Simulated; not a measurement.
# Simulated STM of Au(100)-p(2x2)-Co, hollow site

Aim: Tersoff-Hamann images and vacuum spectra of Au(100)-p(2x2)-Co, hollow site.

Main program and level: unnamed code; plane-wave DFT, PBE, built-in PAW, in the first sound run; inputs show where later runs differ.

### 1. Set-up

The cell holds 17 atoms: 16 Au and 1 Co. Its edges and angles: a = 5.770 Å, b = 5.770 Å, c = 24.846 Å, α = 90.0°, β = 90.0°, γ = 90.0°. Vacuum lies along c.

### 2. Relaxation

The structure is relaxed first, because levels and dipoles at a surface follow the positions of the outer atoms.

input.yaml reads:

```yaml
crystal:
  lattice:
    - [5.7699913345, 0.0, 0.0]
    - [0.0, 5.7699913345, 0.0]
    - [0.0, 0.0, 24.8455074616]
  atoms:
    - { symbol: Au, position: [0.25, 0.25, 0.3421141634] }
    - { symbol: Au, position: [0.25, 0.75, 0.3421141634] }
    - { symbol: Au, position: [0.75, 0.25, 0.3421141634] }
    - { symbol: Au, position: [0.75, 0.75, 0.3421141634] }
    - { symbol: Au, position: [0.0, 0.0, 0.4242215626] }
    - { symbol: Au, position: [0.0, 0.5, 0.4242215626] }
    - { symbol: Au, position: [0.5, 0.0, 0.4242215626] }
    - { symbol: Au, position: [0.5, 0.5, 0.4242215626] }
    - { symbol: Au, position: [0.25, 0.25, 0.5063289619] }
    - { symbol: Au, position: [0.25, 0.75, 0.5063289619] }
    - { symbol: Au, position: [0.75, 0.25, 0.5063289619] }
    - { symbol: Au, position: [0.75, 0.75, 0.5063289619] }
    - { symbol: Au, position: [0.0, 0.0, 0.5884363611] }
    - { symbol: Au, position: [0.0, 0.5, 0.5884363611] }
    - { symbol: Au, position: [0.5, 0.0, 0.5884363611] }
    - { symbol: Au, position: [0.5, 0.5, 0.5884363611] }
    - { symbol: Co, position: [0.25, 0.25, 0.6578858366], spin: 2.0 }
magnetization:
  spin_polarized: true
kpoints:
  mp_grid: { grid: [5, 5, 1] }
hamiltonian:
  xc: pbe
scf:
  occupations: { method: fermi_dirac, width: 0.1 }
  convergence: { dr2_threshold: 1.0e-08 }
efield:
  axis: 3
  dipole_correction: true
  ramp_position: 0.97
  ramp_width: 0.06
relax:
  f_tol: 0.015
  max_steps: 90
  constraints: [{ sites: [0, 1, 2, 3, 4, 5, 6, 7] }]
output:
  write_potential: true
  write_density: true
  volumetric_format: npy
```

Run with:

```sh
$ dft run input.yaml --threads 4 --pin off --max-ram 12288MiB --backend cpu --events-out ev --progress --plain --runs-dir out
```

Numbers of over 12 decimals in the logs are rounded to 6 here.

Log:

```text
Engine: dft, aarch64-unknown-linux-gnu
Pseudopotentials: kind: paw
Pseudopotential: Au, paw, valence charge 19, recommended cutoff 420 eV (normal), Au.paw
Pseudopotential: Co, paw, valence charge 17, recommended cutoff 420 eV (normal), Co.paw
Functional definition: PBE
  parameter kappa = 0.804
  parameter beta = 0.066725
  exchange = pbe_x(kappa = kappa, mu = beta*pi^2/3)
  correlation = pbe_c(beta = beta)
Crystal: 17 atoms, lattice volume = 827.177 Å³
Basis set: ecut = 420 eV, 16279 PW (Γ), exchange–correlation on 80×80×360 points (8 copies of the dense FFT grid, shifted against one another)
Bands: 194, of which v1, the nominal top of the filled ones, is band 161 counted from 1 (160 counted from 0)
Symmetry: 8 space group operations
k-points: 6 of 25
Non-local potential: Au, projectors of the file, l = 0: 3, l = 1: 2, l = 2: 2, l = 3: 1
Non-local potential: Co, projectors of the file, l = 0: 3, l = 1: 2, l = 2: 3, l = 3: 1
PAW form: soft (Blöchl's): semilocal exchange-correlation on the pseudo side does not see the compensation charge
PAW one-centre angular grid: Au, 590 points (default); XC on 64 Gauss nodes
PAW one-centre angular grid: Co, 590 points (default); XC on 64 Gauss nodes
Initial density: superposition of atomic densities (neutral atoms: chi_scale 0, normalization atom)
Starting moments: Σ|m| = 2 μB on 1 of 17 sites
Initial wavefunctions: pseudopotential atomic-orbital guess
Functional: x = pbe(κ = 0.804, μ = 0.219515), c = pbe(β = 0.066725)
SCF iter   1: F=—  HF=-215512.391094 eV  |F-HF|=—  |Δ(HF+E_count)|=         —  Δρ=2.36e-2 (↑2.36e-2 ↓2.31e-2)  dr2=2.49e1  dr2_m=2.79e-2  M=1.906 μB ∫|m|=2.184 μB  β_m=1.00  ethr=3.10e-3  p=-0.000 e·Å  D=-1.92e-6 V/Å  ΔV_dip=0.00 eV  dr2_dipole=4.25e-1  V_vac-E_F(+/−)=4.27/4.27 eV  ⟨swp⟩=7.3  Hψ=9593  notcnv=0  defer=92
Mixer restart at iter 1: flushing history
efield: sawtooth ramp at fractional position 0.9700 (set: `efield.ramp_position`, or a place that a band, a saddle search or an elastic batch's reference lends), width 0.0600; the density the first Hamiltonian is built on has a dipole p = -0.000 e·Å; the dipole correction subtracts the counter field D = -1.92e-6 V/Å, which shifts the + side's vacuum level by +0.00 eV against the − side's; the planar-averaged density in the ramp window peaks in size at 1.5e-5 e/Å³
preconditioner: auto → LDOS  [metal: Δε(μ)=0.025 eV  Ē_g=8.028 eV  σ=0.100 eV  W_gap=0.06  n_scr=166 (ndim 8)  ℏωp=17.6 eV  f_vac=0.598  D(μ)=11.62/eV (n_scr^D=60)]
spin=Collinear: LDOS preconditioning applied to the charge; magnetization (m = ρ↑ − ρ↓) channel mixes plain (no charge-response kernel on spin).
SCF iter   2: F=—  HF=-215509.440374 eV  |F-HF|=—  |Δ(HF+E_count)|=    2.95e0  Δρ=1.22e-2 (↑1.22e-2 ↓1.07e-2)  dr2=6.24e0  dr2_m=2.51e-2  M=2.014 μB ∫|m|=2.375 μB  β_m=0.42  ethr=3.10e-3  p=0.061 e·Å  D=1.34e-2 V/Å  ΔV_dip=-0.33 eV  dr2_dipole=4.19e-2  V_vac-E_F(+/−)=4.23/4.56 eV  ⟨swp⟩=2.0  Hψ=3904  notcnv=0  defer=212
density mixer auto → msr1: a metal under ldos (density of states about μ 0.82 of a free-electron gas's, 166 screened modes)
SCF iter   3: F=—  HF=-215509.416958 eV  |F-HF|=—  |Δ(HF+E_count)|=   2.34e-2  Δρ=3.81e-3 (↑3.59e-3 ↓3.81e-3)  dr2=3.14e-1  dr2_m=2.94e-2  M=2.108 μB ∫|m|=2.556 μB  β_m=0.58  ethr=1.94e-3  p=0.128 e·Å  D=2.81e-2 V/Å  ΔV_dip=-0.70 eV  dr2_dipole=4.21e-2  V_vac-E_F(+/−)=4.15/4.84 eV  ⟨swp⟩=2.2  Hψ=3654  notcnv=0  defer=212
SCF iter   4: F=—  HF=-215509.695674 eV  |F-HF|=—  |Δ(HF+E_count)|=   2.79e-1  Δρ=2.27e-3 (↑7.66e-4 ↓2.27e-3)  dr2=6.68e-2  dr2_m=8.21e-3  M=2.137 μB ∫|m|=2.577 μB  β_m=0.77  ethr=9.78e-5  p=0.177 e·Å  D=3.86e-2 V/Å  ΔV_dip=-0.96 eV  dr2_dipole=2.65e-2  V_vac-E_F(+/−)=4.04/5.00 eV  ⟨swp⟩=2.2  Hψ=4128  notcnv=0  defer=215
SCF iter   5: F=—  HF=-215509.726291 eV  |F-HF|=—  |Δ(HF+E_count)|=         —  Δρ=1.15e-3 (↑8.09e-4 ↓1.15e-3)  dr2=3.94e-2  dr2_m=1.65e-3  M=2.144 μB ∫|m|=2.562 μB  β_m=0.77  ethr=2.08e-5  p=0.202 e·Å  D=4.43e-2 V/Å  ΔV_dip=-1.10 eV  dr2_dipole=6.98e-3  V_vac-E_F(+/−)=3.92/5.02 eV  ⟨swp⟩=2.1  Hψ=4235  notcnv=0  defer=215
SCF iter   6: F=—  HF=-215509.724461 eV  |F-HF|=—  |Δ(HF+E_count)|=   1.83e-3  Δρ=3.69e-4 (↑2.94e-4 ↓3.69e-4)  dr2=3.88e-3  dr2_m=2.74e-4  M=2.148 μB ∫|m|=2.551 μB  β_m=0.72  ethr=1.23e-5  p=0.219 e·Å  D=4.80e-2 V/Å  ΔV_dip=-1.19 eV  dr2_dipole=1.31e-4  V_vac-E_F(+/−)=3.87/5.06 eV  ⟨swp⟩=2.0  Hψ=3890  notcnv=0  defer=215
SCF iter   7: F=—  HF=-215509.724142 eV  |F-HF|=—  |Δ(HF+E_count)|=   3.20e-4  Δρ=2.61e-4 (↑8.00e-5 ↓2.61e-4)  dr2=5.66e-4  dr2_m=1.38e-4  M=2.145 μB ∫|m|=2.549 μB  β_m=0.76  ethr=1.21e-6  p=0.215 e·Å  D=4.71e-2 V/Å  ΔV_dip=-1.17 eV  dr2_dipole=3.01e-6  V_vac-E_F(+/−)=3.88/5.05 eV  ⟨swp⟩=2.9  Hψ=4726  notcnv=0  defer=215
SCF iter   8: F=—  HF=-215509.724332 eV  |F-HF|=—  |Δ(HF+E_count)|=   1.90e-4  Δρ=1.74e-4 (↑6.18e-5 ↓1.74e-4)  dr2=2.05e-4  dr2_m=6.13e-5  M=2.148 μB ∫|m|=2.551 μB  β_m=0.87  ethr=1.76e-7  p=0.215 e·Å  D=4.71e-2 V/Å  ΔV_dip=-1.17 eV  dr2_dipole=2.25e-5  V_vac-E_F(+/−)=3.88/5.05 eV  ⟨swp⟩=2.6  Hψ=4582  notcnv=0  defer=215
SCF iter   9: F=—  HF=-215509.724565 eV  |F-HF|=—  |Δ(HF+E_count)|=   2.34e-4  Δρ=1.32e-4 (↑6.15e-5 ↓1.32e-4)  dr2=2.15e-4  dr2_m=2.26e-5  M=2.152 μB ∫|m|=2.554 μB  β_m=0.81  ethr=6.38e-8  p=0.217 e·Å  D=4.74e-2 V/Å  ΔV_dip=-1.18 eV  dr2_dipole=7.04e-6  V_vac-E_F(+/−)=3.88/5.06 eV  ⟨swp⟩=2.7  Hψ=4147  notcnv=0  defer=215
SCF iter  10: F=—  HF=-215509.724581 eV  |F-HF|=—  |Δ(HF+E_count)|=   1.54e-5  Δρ=6.94e-5 (↑2.39e-5 ↓6.94e-5)  dr2=4.65e-5  dr2_m=6.59e-6  M=2.151 μB ∫|m|=2.552 μB  β_m=0.71  ethr=6.38e-8  p=0.216 e·Å  D=4.72e-2 V/Å  ΔV_dip=-1.17 eV  dr2_dipole=3.07e-6  V_vac-E_F(+/−)=3.88/5.05 eV  ⟨swp⟩=2.8  Hψ=4139  notcnv=0  defer=215
SCF iter  11: F=—  HF=-215509.724592 eV  |F-HF|=—  |Δ(HF+E_count)|=   1.10e-5  Δρ=2.42e-5 (↑9.54e-6 ↓2.42e-5)  dr2=6.51e-6  dr2_m=1.41e-6  M=2.152 μB ∫|m|=2.553 μB  β_m=0.67  ethr=1.45e-8  p=0.216 e·Å  D=4.72e-2 V/Å  ΔV_dip=-1.17 eV  dr2_dipole=3.89e-7  V_vac-E_F(+/−)=3.88/5.05 eV  ⟨swp⟩=2.2  Hψ=4102  notcnv=0  defer=215
SCF iter  12: F=—  HF=-215509.724593 eV  |F-HF|=—  |Δ(HF+E_count)|=   1.80e-6  Δρ=1.09e-5 (↑5.43e-6 ↓1.09e-5)  dr2=1.05e-6  dr2_m=3.68e-7  M=2.152 μB ∫|m|=2.553 μB  β_m=0.73  ethr=2.03e-9  p=0.216 e·Å  D=4.72e-2 V/Å  ΔV_dip=-1.17 eV  dr2_dipole=1.71e-8  V_vac-E_F(+/−)=3.88/5.05 eV  ⟨swp⟩=2.6  Hψ=4121  notcnv=0  defer=215
[...]
SCF iter   4: F=—  HF=-215510.130903 eV  |F-HF|=—  |Δ(HF+E_count)|=   2.10e-6  Δρ=9.48e-6 (↑4.07e-6 ↓9.48e-6)  dr2=7.11e-7  dr2_m=2.55e-7  M=2.095 μB ∫|m|=2.558 μB  β_m=0.62  ethr=4.48e-9  p=0.161 e·Å  D=3.52e-2 V/Å  ΔV_dip=-0.87 eV  dr2_dipole=3.92e-8  V_vac-E_F(+/−)=4.19/5.06 eV  ⟨swp⟩=2.0  Hψ=3837  notcnv=0  defer=226
SCF iter   5: F=—  HF=-215510.130904 eV  |F-HF|=—  |Δ(HF+E_count)|=   7.15e-7  Δρ=4.80e-6 (↑4.80e-6 ↓2.63e-6)  dr2=1.16e-7  dr2_m=8.29e-8  M=2.095 μB ∫|m|=2.558 μB  β_m=0.71  ethr=2.21e-10  p=0.161 e·Å  D=3.51e-2 V/Å  ΔV_dip=-0.87 eV  dr2_dipole=2.01e-8  V_vac-E_F(+/−)=4.19/5.06 eV  ⟨swp⟩=2.8  Hψ=4176  notcnv=0  defer=226
SCF iter   6: F=—  HF=-215510.130904 eV  |F-HF|=—  |Δ(HF+E_count)|=   3.34e-8  Δρ=2.34e-6 (↑2.34e-6 ↓1.91e-6)  dr2=3.98e-8  dr2_m=2.88e-8  M=2.095 μB ∫|m|=2.558 μB  β_m=0.86  ethr=3.62e-11  p=0.161 e·Å  D=3.51e-2 V/Å  ΔV_dip=-0.87 eV  dr2_dipole=8.05e-9  V_vac-E_F(+/−)=4.19/5.06 eV  ⟨swp⟩=2.1  Hψ=4100  notcnv=0  defer=226
SCF iter   7: F=—  HF=-215510.130904 eV  |F-HF|=—  |Δ(HF+E_count)|=   1.29e-7  Δρ=8.32e-7 (↑7.29e-7 ↓8.32e-7)  dr2=3.15e-8  dr2_m=1.61e-9  M=2.095 μB ∫|m|=2.558 μB  β_m=0.76  ethr=1.24e-11  p=0.161 e·Å  D=3.51e-2 V/Å  ΔV_dip=-0.87 eV  dr2_dipole=3.39e-9  V_vac-E_F(+/−)=4.19/5.06 eV  ⟨swp⟩=2.5  Hψ=4114  notcnv=0  defer=226
SCF iter   8: F=—  HF=-215510.130904 eV  |F-HF|=—  |Δ(HF+E_count)|=   4.14e-8  Δρ=3.58e-7 (↑2.28e-7 ↓3.58e-7)  dr2=3.09e-9  dr2_m=3.16e-10  M=2.095 μB ∫|m|=2.558 μB  β_m=0.73  ethr=9.82e-12  p=0.161 e·Å  D=3.51e-2 V/Å  ΔV_dip=-0.87 eV  dr2_dipole=6.39e-10  V_vac-E_F(+/−)=4.19/5.06 eV  ⟨swp⟩=2.0  Hψ=3543  notcnv=0  defer=226
SCF iter   9: F=-215510.130904 eV  HF=-215510.130904 eV  |F-HF|=2.91e-10  |Δ(HF+E_count)|=   4.37e-9  Δρ=3.96e-7 (↑2.73e-7 ↓3.96e-7)  dr2=6.64e-10  dr2_m=5.09e-10  M=2.095 μB ∫|m|=2.558 μB  ethr=1.00e-12  p=0.161 e·Å  D=3.51e-2 V/Å  ΔV_dip=-0.87 eV  dr2_dipole=1.21e-13  V_vac-E_F(+/−)=4.19/5.06 eV  ⟨swp⟩=5.9  Hψ=15346  notcnv=0
SCF 4 converged in 9 iterations: F = -215510.130904 eV  dr2 = 6.64e-10
relax step   4: F+E_penalty+E_count = -215510.13090372 eV  Δ(F+E_penalty+E_count) = -4.061e-4 eV  max|allowed force component| = 1.280e-2 eV/Å  Δτ_max = 0.0055 Å  (9 SCF iters, accepted)
NSCF: frozen V_eff on 6 k-points
the band table was solved once a step of the walk had ended and its energy, with any forces and stress, was formed, with the checks that follow a solve (10584 applications of the Hamiltonian). They found nothing against the state; the energy, forces and stress were not computed again (output.eigenvalues in the input reference)
WARN: The output density's exchange-correlation potential varies sharply where the density is thin. Do not read a vacuum level from v_tot or v_xc, or from such a field of the output density. On a cell that repeats whose density bears no net charge and no dipole along the vacuum's axis use v_es (v_loc + v_h of the components); under efield.dipole_correction with no amplitude use v_es + v_field, which holds any externa [...]
SCF converged after 9 iterations
Magnetization: 2.0949 μB (161.5474 up, 159.4526 down)
Absolute magnetization: 2.5636 μB (∫|ρ↑−ρ↓|, with the PAW one-centre terms)
Spin contamination: 0.4170 ħ² per cell (⟨S²⟩ above its minimum at these occupations)
Per-site moments (μB) at R_I (Å): [(-0.000211845, 1.190060712586), (-0.00563096, 1.190061), (-0.00563096, 1.190061), (0.000758305, 1.190061), (-0.00271663, 1.190061), (-0.00271663, 1.190061), (-0.00271663, 1.190061), (-0.00271663, 1.190060712586), (-0.00551398, 1.190062), (-0.013428, 1.190062), (-0.013428, 1.190062), (-0.0090574, 1.190114), (0.023162, 1.043282), (0.023162, 1.043282), (0.023162, 1.043282), (0.023162, 1.043282), (2.031695, 1.043282)]
Free energy (F): -215510.130904 eV
Harris-Foulkes:  -215510.130904 eV  (|F-HF|=2.91e-10)
Internal energy: -215509.837071 eV  (E = F + TS)
E sigma→0 (E₀):  -215509.983988 eV
Entropy (-TS):   -0.293832 eV (-17.284 meV/atom)
Fermi energy:    3.977539 eV
Dipole field:    D = 0.035130 V/Å  (p = 0.160589 e·Å, saw-weighted, corrected)
Work function:   Φ+ = 4.1888 eV   Φ− = 5.0617 eV
Levels:          The Fermi level and band energies are counted from a zero that moves with the ramp; work functions are not
--- Per-component energies (eV) ---
  E_band       = -8765.045637
  E_kinetic    = 10116.002513
  E_local      = -513783.047067  (includes V_loc(G=0)·N_el)
  E_nonlocal   = 1654.308510
  E_hartree    = 252060.902942
  E_xc         = -3794.215053
  E_vxc        = -4590.565092  (∫ρ·V_xc dr)
  E_paw        = -156831.235815  (= ΣΔE_a)
  E_vpaw       = -6289.566841  (= ΣTr[D̂ρ^β])
  E_aug_tail   = 0.023151  (compensation charges beyond the density's cutoff)
  E_efield     = 0.002821  (sawtooth field / dipole correction)
  E_vefield    = 5.992988  (∫n·V_field dr)
  E_ewald      = 195067.420927
  E_smearing   = -0.293832  (= −TS)
  E_closure    = -0.000000  (closes the sum)
  Σ components = -215510.130904   (vs F -215510.130904, Δ=0.00e0)
--- Forces (eV/Å), atoms counted from 1 ---
  atom   1  Au     0.00000000     0.00000000    -0.34929105
  atom   2  Au     0.00000000     0.00000000    -0.33924736
  atom   3  Au     0.00000000     0.00000000    -0.33924736
  atom   4  Au     0.00000000     0.00000000    -0.35640397
  atom   5  Au    -0.03258888    -0.03258888     0.34716832
  atom   6  Au    -0.03258888     0.03258888     0.34716832
  atom   7  Au     0.03258888    -0.03258888     0.34716832
  atom   8  Au     0.03258888     0.03258888     0.34716832
  atom   9  Au     0.00000000     0.00000000     0.01279731
  atom  10  Au    -0.00000000     0.00000000    -0.00322548
  atom  11  Au     0.00000000     0.00000000    -0.00322548
  atom  12  Au    -0.00000000     0.00000000    -0.00762074
  atom  13  Au    -0.00434458    -0.00434458    -0.00101650
  atom  14  Au    -0.00434458     0.00434458    -0.00101650
  atom  15  Au     0.00434458    -0.00434458    -0.00101650
  atom  16  Au     0.00434458     0.00434458    -0.00101650
  atom  17  Co     0.00000000     0.00000000     0.00085003
  max |Σ_I F_I| component: 6.78e-6 eV/Å
--- Band table (eV; the first three rows and the last of 12) ---
  k-point 0 ↑: bands = [... 157 lower, 3.7580, 3.7679, 3.7679, 3.8567, 3.9248, 4.1473, 4.1473, 4.2750, ... 29 higher]
  k-point 1 ↑: bands = [... 157 lower, 2.7002, 3.1699, 3.8095, 4.0506, 4.1219, 4.4251, 4.5610, 5.1928, ... 29 higher]
  k-point 2 ↑: bands = [... 157 lower, 2.6545, 2.7800, 4.0428, 4.4718, 4.5424, 4.9432, 4.9942, 5.1706, ... 29 higher]
  k-point 5 ↓: bands = [... 157 lower, 3.2226, 3.5878, 3.7301, 3.9729, 4.1731, 4.2825, 4.4314, 4.8224, ... 29 higher]
--- Relaxed structure (4 steps of the walk, 4 accepted, 0 SCFs on fresh bases) ---
  F+E_penalty+E_count = -215510.13090372 eV   max|allowed force component| = 1.280e-2 eV/Å
  atoms:
    - { symbol: Au, position: [0.25, 0.25, 0.3421141634] }
    - { symbol: Au, position: [0.25, 0.75, 0.3421141634] }
    - { symbol: Au, position: [0.75, 0.25, 0.3421141634] }
    - { symbol: Au, position: [0.75, 0.75, 0.3421141634] }
    - { symbol: Au, position: [0.0, 0.0, 0.424222] }
    - { symbol: Au, position: [0.0, 0.5, 0.424222] }
    - { symbol: Au, position: [0.5, 0.0, 0.424222] }
    - { symbol: Au, position: [0.5, 0.5, 0.424222] }
    - { symbol: Au, position: [0.25, 0.25, 0.510138] }
    - { symbol: Au, position: [0.25, 0.75, 0.510326] }
    - { symbol: Au, position: [0.75, 0.25, 0.510326] }
    - { symbol: Au, position: [0.75, 0.75, 0.511430] }
    - { symbol: Au, position: [-0.00664876, -0.00664876, 0.598132] }
    - { symbol: Au, position: [-0.00664876, 0.506649, 0.598132] }
    - { symbol: Au, position: [0.506649, -0.00664876, 0.598132] }
    - { symbol: Au, position: [0.506649, 0.506649, 0.598132] }
    - { symbol: Co, position: [0.25, 0.25, 0.655206] }
```

Run time: 7.3 min. Hardware: 4 threads of Arm Neoverse V1, shared host; peak memory 3.6 GiB; 28 min of CPU time.

The steps of the relaxation:

```csv
step,energy less that of the first step (eV),largest force component (eV/Å)
1,0.0000,1.1738
2,-0.3864,0.2239
3,-0.4059,0.0326
4,-0.4063,0.0128
```

The run keeps the 8 symmetry operations that it works with, so distortions that break them were not tested.

The atoms that moved most (Å):

| atom | dx | dy | dz | length |
| --- | --- | --- | --- | --- |
| Au15 | 0.038 | -0.038 | 0.241 | 0.247 |
| Au13 | -0.038 | -0.038 | 0.241 | 0.247 |
| Au14 | -0.038 | 0.038 | 0.241 | 0.247 |
| Au16 | 0.038 | 0.038 | 0.241 | 0.247 |
| Au12 | 0.000 | 0.000 | 0.127 | 0.127 |
| Au11 | 0.000 | 0.000 | 0.099 | 0.099 |
| Au10 | 0.000 | 0.000 | 0.099 | 0.099 |
| Au9 | 0.000 | 0.000 | 0.095 | 0.095 |

This step gave:

| Quantity | Value |
| --- | --- |
| energy at zero smearing | -215509.9840 eV |
| total moment | 2.095 μB |
| work function, upper face | 4.189 eV |
| work function, lower face | 5.062 eV |
| dipole along the normal | 0.1606 e·Å |
| step between the vacuum levels | -0.8728 eV |

Site moment by atom:

| atom | site moment (μB) |
| --- | --- |
| Au1 | 0.00 |
| Au2 | -0.01 |
| Au3 | -0.01 |
| Au4 | 0.00 |
| Au5 | 0.00 |
| Au6 | 0.00 |
| Au7 | 0.00 |
| Au8 | 0.00 |
| Au9 | -0.01 |
| Au10 | -0.01 |
| Au11 | -0.01 |
| Au12 | -0.01 |
| Au13 | 0.02 |
| Au14 | 0.02 |
| Au15 | 0.02 |
| Au16 | 0.02 |
| Co17 | 2.03 |

The relaxation took 4 steps and lowered the energy by 0.41 eV; the largest force on the free atoms ends at 0.013 eV/Å.

The work function of the upper face is 4.19 eV.

[end of part 1 of 4]

[Logs are printed without paths, hosts, clocks, repeated set-up lines and the standing remarks that a program may print on its own settings, such as how far it seeks lower states.]

[Hosts, paths, dates, database ids (printed as entryN), source tags and the programs' standing remarks are cut or masked in the printed files.]
